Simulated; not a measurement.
# I(V) of Ru(0001) + 1 ML S (top) / vacuum / Ru(0001)

Aim: the current through Ru(0001) + 1 ML S (top) / vacuum / Ru(0001) against voltage, with the density solved under bias.

Main program and level: unnamed code; plane-wave DFT, PBE, PAW files; relaxation of a short slab with its outermost layers held, in the first sound run; inputs show where later runs differ.

### Step 1. The starting structure

The cell holds 9 atoms: 8 Ru and 1 S. Cell: a = 2.706 Å, b = 2.706 Å, c = 34.229 Å, α = 90.0°, β = 90.0°, γ = 120.0°. It derives from Ru. Vacuum lies along c.

### Step 2. Relaxing the junction's middle

The distances at the junction aren't known in advance. A short slab of four layers a side finds them cheaply; its lowest layers are held, and so are the top ones, which fixes the distance between the electrodes.

The input, input.yaml:

```yaml
crystal:
  lattice:
    - [2.7058, 0.0, 0.0]
    - [-1.3529, 2.3432915376, 0.0]
    - [0.0, 0.0, 34.2286]
  atoms:
    - { symbol: Ru, position: [0.3333333333, 0.6666666667, 0.1752920073] }
    - { symbol: Ru, position: [0.0, 0.0, 0.2378405778] }
    - { symbol: Ru, position: [0.3333333333, 0.6666666667, 0.3003891483] }
    - { symbol: Ru, position: [0.0, 0.0, 0.3629377187] }
    - { symbol: S, position: [0.0, 0.0, 0.4325549394] }
    - { symbol: Ru, position: [0.0, 0.0, 0.5494162776] }
    - { symbol: Ru, position: [0.3333333333, 0.6666666667, 0.6119648481] }
    - { symbol: Ru, position: [0.0, 0.0, 0.6745134186] }
    - { symbol: Ru, position: [0.3333333333, 0.6666666667, 0.7370619891] }
kpoints:
  mp_grid: { grid: [11, 11, 1] }
hamiltonian:
  xc: pbe
scf:
  occupations: { method: fermi_dirac, width: 0.1 }
relax:
  f_tol: 0.03
  max_steps: 80
  constraints: [{ sites: [0, 1, 8, 7] }]
output:
  write_potential: true
  write_density: true
  volumetric_format: npy
```

Launch:

```bash
dft run input.yaml --threads 4 --pin off --max-ram 15360MiB --backend cpu --events-out ev --progress --plain --runs-dir out
```

Numbers of over 12 decimals in the logs are rounded to 6 here.

What it wrote:

```text
Engine: dft, x86_64-unknown-linux-gnu
Pseudopotentials: kind: paw
Pseudopotential: Ru, paw, valence charge 16, recommended cutoff 420 eV (normal), Ru.paw
Pseudopotential: S, paw, valence charge 6, recommended cutoff 420 eV (normal), S.paw
Functional definition: PBE
  parameter kappa = 0.804
  parameter beta = 0.066725
  exchange = pbe_x(kappa = kappa, mu = beta*pi^2/3)
  correlation = pbe_c(beta = beta)
Crystal: 9 atoms, lattice volume = 217.026 Å³
Basis set: ecut = 420 eV, 4309 PW (Γ), exchange–correlation on 40×40×480 points (8 copies of the dense FFT grid, shifted against one another)
Bands: 81, of which v1, the nominal top of the filled ones, is band 67 counted from 1 (66 counted from 0)
Symmetry: 6 space group operations
Space group: P3m1 (ITA 156), of the structure as read, at distance tolerance 6.0e-5 Å
k-points: 16 of 121 (time reversal used)
Non-local potential: Ru, projectors of the file, l = 0: 3, l = 1: 2, l = 2: 2, l = 3: 1
Non-local potential: S, projectors of the file, l = 0: 2, l = 1: 2, l = 2: 2
PAW form: soft (Blöchl's): semilocal exchange-correlation on the pseudo side does not see the compensation charge
PAW one-centre angular grid: Ru, 590 points (default); XC on 64 Gauss nodes
PAW one-centre angular grid: S, 110 points (default); XC on 64 Gauss nodes
Initial density: superposition of atomic densities (neutral atoms: chi_scale 0, normalization atom), corrected by the library's trained network
Initial wavefunctions: pseudopotential atomic-orbital guess
Functional: x = pbe(κ = 0.804, μ = 0.219515), c = pbe(β = 0.066725)
SCF iter   1: F=—  HF=-47928.174461 eV  |F-HF|=—  |Δ(HF+E_count)|=         —  Δρ=2.05e-2  dr2=2.20e1  ethr=1.77e-3  ⟨swp⟩=8.1  Hψ=5527  notcnv=0  defer=1
preconditioner: auto → LDOS  [metal: Δε(μ)=0.055 eV  Ē_g=4.948 eV  σ=0.100 eV  W_gap=0.13  n_scr=26 (ndim 8)  ℏωp=21.1 eV  f_vac=0.363  D(μ)=9.77/eV (n_scr^D=96)  β→1.0]
SCF iter   2: F=—  HF=-47927.917023 eV  |F-HF|=—  |Δ(HF+E_count)|=   2.57e-1  Δρ=6.88e-3  dr2=6.03e-1  ethr=1.77e-3  ⟨swp⟩=2.0  Hψ=1600  notcnv=0  defer=4
SCF iter   3: F=—  HF=-47927.906279 eV  |F-HF|=—  |Δ(HF+E_count)|=   1.07e-2  Δρ=1.81e-3  dr2=1.33e-2  ethr=4.50e-4  ⟨swp⟩=1.8  Hψ=1485  notcnv=0  defer=4
SCF iter   4: F=—  HF=-47927.905459 eV  |F-HF|=—  |Δ(HF+E_count)|=   8.20e-4  Δρ=2.65e-4  dr2=5.17e-4  ethr=9.91e-6  ⟨swp⟩=2.1  Hψ=1917  notcnv=0  defer=4
SCF iter   5: F=—  HF=-47927.905528 eV  |F-HF|=—  |Δ(HF+E_count)|=   6.93e-5  Δρ=9.96e-5  dr2=3.90e-5  ethr=3.86e-7  ⟨swp⟩=2.2  Hψ=2303  notcnv=0  defer=4
SCF iter   6: F=-47927.905527 eV  HF=-47927.905533 eV  |F-HF|=5.90e-6  |Δ(HF+E_count)|=   5.43e-6  Δρ=4.74e-5  dr2=1.07e-5  ethr=1.68e-8  ⟨swp⟩=13.7  Hψ=14271  notcnv=0
SCF 1 converged in 6 iterations: F = -47927.905527 eV  dr2 = 1.07e-5
  greatest PAW one-centre occupation: 0.998 electrons in one spin orbital (limit 2), on the Ru atom at site 0 (counted from 0), in its partial waves of l = 0
relax step   1: F+E_penalty+E_count = -47927.90552730 eV  Δ(F+E_penalty+E_count) = +0.000e0 eV  max|allowed force component| = 7.237e-1 eV/Å  Δτ_max = 0.0000 Å  (6 SCF iters, dr2 threshold 2.25e-5 eV, accepted)
Initial density: handed on by an earlier stage of this run
Initial wavefunctions: those handed on with the density
iter 1 solved again at ethr=3.12e-4 eV; its pass at ethr=3.10e-3 eV (dr2=4.18e-1 eV) is discarded
SCF iter   1: F=—  HF=-47927.964303 eV  |F-HF|=—  |Δ(HF+E_count)|=         —  Δρ=4.62e-3  dr2=4.13e-1  ethr=3.12e-4  ⟨swp⟩=1.1  Hψ=3985  notcnv=0  defer=5
preconditioner: auto → LDOS  [metal: Δε(μ)=0.011 eV  Ē_g=4.963 eV  σ=0.100 eV  W_gap=0.03  n_scr=26 (ndim 8)  ℏωp=21.1 eV  f_vac=0.368  D(μ)=10.04/eV (n_scr^D=96)  β→1.0]
SCF iter   2: F=—  HF=-47927.959709 eV  |F-HF|=—  |Δ(HF+E_count)|=   4.59e-3  Δρ=1.64e-3  dr2=1.23e-2  ethr=3.08e-4  ⟨swp⟩=1.0  Hψ=1291  notcnv=0  defer=5
SCF iter   3: F=—  HF=-47927.960190 eV  |F-HF|=—  |Δ(HF+E_count)|=   4.81e-4  Δρ=1.55e-3  dr2=1.27e-2  ethr=9.15e-6  ⟨swp⟩=3.0  Hψ=2836  notcnv=0  defer=5
SCF iter   4: F=—  HF=-47927.957123 eV  |F-HF|=—  |Δ(HF+E_count)|=   3.07e-3  Δρ=2.46e-4  dr2=2.50e-4  ethr=9.15e-6  ⟨swp⟩=2.1  Hψ=1923  notcnv=0  defer=5
SCF iter   5: F=-47927.957076 eV  HF=-47927.957081 eV  |F-HF|=5.12e-6  |Δ(HF+E_count)|=   4.25e-5  Δρ=5.56e-5  dr2=1.31e-5  ethr=2.44e-8  ⟨swp⟩=12.0  Hψ=14292  notcnv=0
SCF 2 converged in 5 iterations: F = -47927.957076 eV  dr2 = 1.31e-5
  greatest PAW one-centre occupation: 0.998 electrons in one spin orbital (limit 2), on the Ru atom at site 5 (counted from 0), in its partial waves of l = 0
relax step   2: F+E_penalty+E_count = -47927.95707567 eV  Δ(F+E_penalty+E_count) = -5.155e-2 eV  max|allowed force component| = 4.801e-1 eV/Å  Δτ_max = 0.0932 Å  (5 SCF iters, dr2 threshold 3.27e-5 eV, accepted)
SCF iter   1: F=—  HF=-47927.969897 eV  |F-HF|=—  |Δ(HF+E_count)|=         —  Δρ=2.02e-3  dr2=7.89e-2  ethr=2.93e-4  ⟨swp⟩=2.8  Hψ=2134  notcnv=0  defer=5
preconditioner: auto → LDOS  [metal: Δε(μ)=0.018 eV  Ē_g=4.952 eV  σ=0.100 eV  W_gap=0.04  n_scr=26 (ndim 8)  ℏωp=21.1 eV  f_vac=0.367  D(μ)=10.08/eV (n_scr^D=108)  β→1.0]
SCF iter   2: F=—  HF=-47927.969485 eV  |F-HF|=—  |Δ(HF+E_count)|=   4.12e-4  Δρ=8.37e-4  dr2=4.55e-3  ethr=5.89e-5  ⟨swp⟩=1.3  Hψ=1509  notcnv=0  defer=5
SCF iter   3: F=—  HF=-47927.969492 eV  |F-HF|=—  |Δ(HF+E_count)|=   7.00e-6  Δρ=6.05e-4  dr2=1.89e-3  ethr=3.40e-6  ⟨swp⟩=3.1  Hψ=2344  notcnv=0  defer=5
SCF iter   4: F=—  HF=-47927.969028 eV  |F-HF|=—  |Δ(HF+E_count)|=   4.64e-4  Δρ=8.40e-5  dr2=3.38e-5  ethr=1.41e-6  ⟨swp⟩=2.4  Hψ=2084  notcnv=0  defer=5
SCF iter   5: F=-47927.969021 eV  HF=-47927.969021 eV  |F-HF|=4.21e-7  |Δ(HF+E_count)|=   7.28e-6  Δρ=2.76e-5  dr2=2.00e-6  ethr=1.08e-8  ⟨swp⟩=13.9  Hψ=14356  notcnv=0
SCF 3 converged in 5 iterations: F = -47927.969021 eV  dr2 = 2.00e-6
relax step   3: F+E_penalty+E_count = -47927.96902110 eV  Δ(F+E_penalty+E_count) = -1.195e-2 eV  max|allowed force component| = 1.670e-1 eV/Å  Δτ_max = 0.0244 Å  (5 SCF iters, dr2 threshold 1.44e-5 eV, accepted)
[...]
relax step   4: F+E_penalty+E_count = -47927.97057686 eV  Δ(F+E_penalty+E_count) = -1.556e-3 eV  max|allowed force component| = 3.163e-2 eV/Å  Δτ_max = 0.0103 Å  (5 SCF iters, dr2 threshold 3.37e-6 eV, accepted)
SCF iter   1: F=—  HF=-47927.970369 eV  |F-HF|=—  |Δ(HF+E_count)|=         —  Δρ=3.36e-4  dr2=2.42e-3  ethr=4.56e-6  ⟨swp⟩=2.1  Hψ=2174  notcnv=0  defer=5
preconditioner: auto → LDOS  [metal: Δε(μ)=0.012 eV  Ē_g=4.953 eV  σ=0.100 eV  W_gap=0.03  n_scr=26 (ndim 8)  ℏωp=21.1 eV  f_vac=0.368  D(μ)=10.06/eV (n_scr^D=96)  β→1.0]
SCF iter   2: F=—  HF=-47927.970337 eV  |F-HF|=—  |Δ(HF+E_count)|=   3.17e-5  Δρ=1.37e-4  dr2=9.31e-5  ethr=1.81e-6  ⟨swp⟩=1.0  Hψ=1504  notcnv=0  defer=5
SCF iter   3: F=—  HF=-47927.970720 eV  |F-HF|=—  |Δ(HF+E_count)|=   3.82e-4  Δρ=1.11e-4  dr2=5.74e-5  ethr=6.94e-8  ⟨swp⟩=2.7  Hψ=2513  notcnv=0  defer=5
SCF iter   4: F=—  HF=-47927.970709 eV  |F-HF|=—  |Δ(HF+E_count)|=   1.06e-5  Δρ=1.45e-5  dr2=1.18e-6  ethr=4.28e-8  ⟨swp⟩=2.2  Hψ=2123  notcnv=0  defer=5
SCF iter   5: F=-47927.970709 eV  HF=-47927.970709 eV  |F-HF|=4.27e-8  |Δ(HF+E_count)|=   2.19e-7  Δρ=3.79e-6  dr2=5.14e-8  ethr=7.46e-11  ⟨swp⟩=12.3  Hψ=11230  notcnv=0
SCF 5 converged in 5 iterations: F = -47927.970709 eV  dr2 = 5.14e-8
relax step   5: F+E_penalty+E_count = -47927.97070911 eV  Δ(F+E_penalty+E_count) = -1.323e-4 eV  max|allowed force component| = 2.312e-3 eV/Å  Δτ_max = 0.0038 Å  (5 SCF iters, accepted)
NSCF: frozen V_eff on 16 k-points
the band table was solved once a step of the walk had ended and its energy, with any forces and stress, was formed, with the checks that follow a solve (5941 applications of the Hamiltonian). They found nothing against the state; the energy, forces and stress were not computed again (output.eigenvalues in the input reference)
WARN: The output density's exchange-correlation potential varies sharply where the density is thin. Do not read a vacuum level from v_tot or v_xc, or from such a field of the output density. On a cell that repeats whose density bears no net charge and no dipole along the vacuum's axis use v_es (v_loc + v_h of the components); under efield.dipole_correction with no amplitude use v_es + v_field, which holds any externa [...]
SCF converged after 5 iterations
Free energy (F): -47927.970709 eV
Harris-Foulkes:  -47927.970709 eV  (|F-HF|=4.27e-8)
Internal energy: -47927.644012 eV  (E = F + TS)
E sigma→0 (E₀):  -47927.807361 eV
Entropy (-TS):   -0.326697 eV (-36.300 meV/atom)
Fermi energy:    10.342722 eV
--- Per-component energies (eV) ---
  E_band       = -2068.772135
  E_kinetic    = 4213.357562
  E_local      = -178436.706662  (includes V_loc(G=0)·N_el)
  E_nonlocal   = 2777.132059
  E_hartree    = 86575.601915
  E_xc         = -1615.826867
  E_vxc        = -1993.476506  (∫ρ·V_xc dr)
  E_paw        = -28287.208829  (= ΣΔE_a)
  E_vpaw       = -1780.235064  (= ΣTr[D̂ρ^β])
  E_aug_tail   = -0.001534  (compensation charges beyond the density's cutoff)
  E_ewald      = 66846.008343
  E_smearing   = -0.326697  (= −TS)
  E_closure    = 0.000000  (closes the sum)
  Σ components = -47927.970709   (vs F -47927.970709, Δ=0.00e0)
--- Forces (eV/Å), atoms counted from 1 ---
  atom   1  Ru     0.00000000     0.00000000     0.55003664
  atom   2  Ru    -0.00000000     0.00000000    -0.50929929
  atom   3  Ru     0.00000000    -0.00000000    -0.00121614
  atom   4  Ru     0.00000000     0.00000000    -0.00190543
  atom   5  S      0.00000000     0.00000000     0.00231242
  atom   6  Ru    -0.00000000    -0.00000000    -0.00086315
  atom   7  Ru     0.00000000    -0.00000000    -0.00010463
  atom   8  Ru     0.00000000     0.00000000     0.49991987
  atom   9  Ru    -0.00000000     0.00000000    -0.53880169
  max |Σ_I F_I| component: 7.86e-5 eV/Å
--- Band table (eV; the first three rows and the last of 16) ---
  k-point 0: bands = [... 63 lower, 9.2358, 9.4992, 9.4992, 9.5248, 9.5248, 10.3631, 10.3631, 10.4708, ... 10 higher]
  k-point 1: bands = [... 63 lower, 8.8957, 9.3085, 9.3427, 9.4180, 9.4598, 9.8996, 9.9856, 10.1798, ... 10 higher]
  k-point 2: bands = [... 63 lower, 8.9160, 9.1286, 9.1484, 9.3195, 9.5581, 9.5873, 9.6483, 10.1131, ... 10 higher]
  k-point 15: bands = [... 63 lower, 9.2087, 9.7630, 9.7740, 10.9387, 10.9643, 10.9882, 11.0668, 11.0915, ... 10 higher]
--- Relaxed structure (5 steps of the walk, 5 accepted, 0 SCFs on fresh bases) ---
  F+E_penalty+E_count = -47927.97070911 eV   max|allowed force component| = 2.312e-3 eV/Å
  atoms:
    - { symbol: Ru, position: [0.333333, 0.666667, 0.175292] }
    - { symbol: Ru, position: [0.0, -2.375785896462145e-17, 0.237841] }
    - { symbol: Ru, position: [0.333333, 0.666667, 0.300518] }
    - { symbol: Ru, position: [4.0376272277075275e-19, -2.375785896462145e-17, 0.363225] }
    - { symbol: S, position: [-4.623803959302627e-18, -2.375785896462145e-17, 0.429263] }
    - { symbol: Ru, position: [1.372926449786193e-18, -2.375785896462145e-17, 0.550394] }
    - { symbol: Ru, position: [0.333333, 0.666667, 0.611222] }
    - { symbol: Ru, position: [0.0, -2.375785896462145e-17, 0.674513] }
    - { symbol: Ru, position: [0.333333, 0.666667, 0.737062] }
```

The job ended after 20 s (4 threads of Intel Xeon Platinum 8488C (Sapphire Rapids), shared host; peak memory 0.84 GiB).

Step by step:

```csv
step,energy less that of the first step (eV),largest force component (eV/Å)
1,0.0000,0.7238
2,-0.0515,0.4801
3,-0.0635,0.1670
4,-0.0650,0.0316
5,-0.0652,0.0023
```

The run keeps the 6 symmetry operations that it works with, so distortions that break them were not tested.

The atoms that moved most (Å):

```csv
atom,dx,dy,dz,length
S5,0.000,0.000,-0.113,0.113
Ru6,0.000,0.000,0.033,0.033
Ru7,0.000,0.000,-0.025,0.025
Ru4,0.000,0.000,0.010,0.010
```

Numbers from this step:

* free energy: -47927.9707 eV
* energy at zero smearing: -47927.8074 eV
* Fermi energy: 10.34 eV

The largest force component on a free atom ends at 0.0023 eV/Å, under the tolerance of 0.03, after 5 steps.

(Continued in part 2 of 2.)

[Logs are printed without paths, hosts, clocks, repeated set-up lines and the standing remarks that a program may print on its own settings, such as how far it seeks lower states.]

[Hosts, paths, dates, database ids (printed as entryN), source tags and the programs' standing remarks are cut or masked in the printed files.]
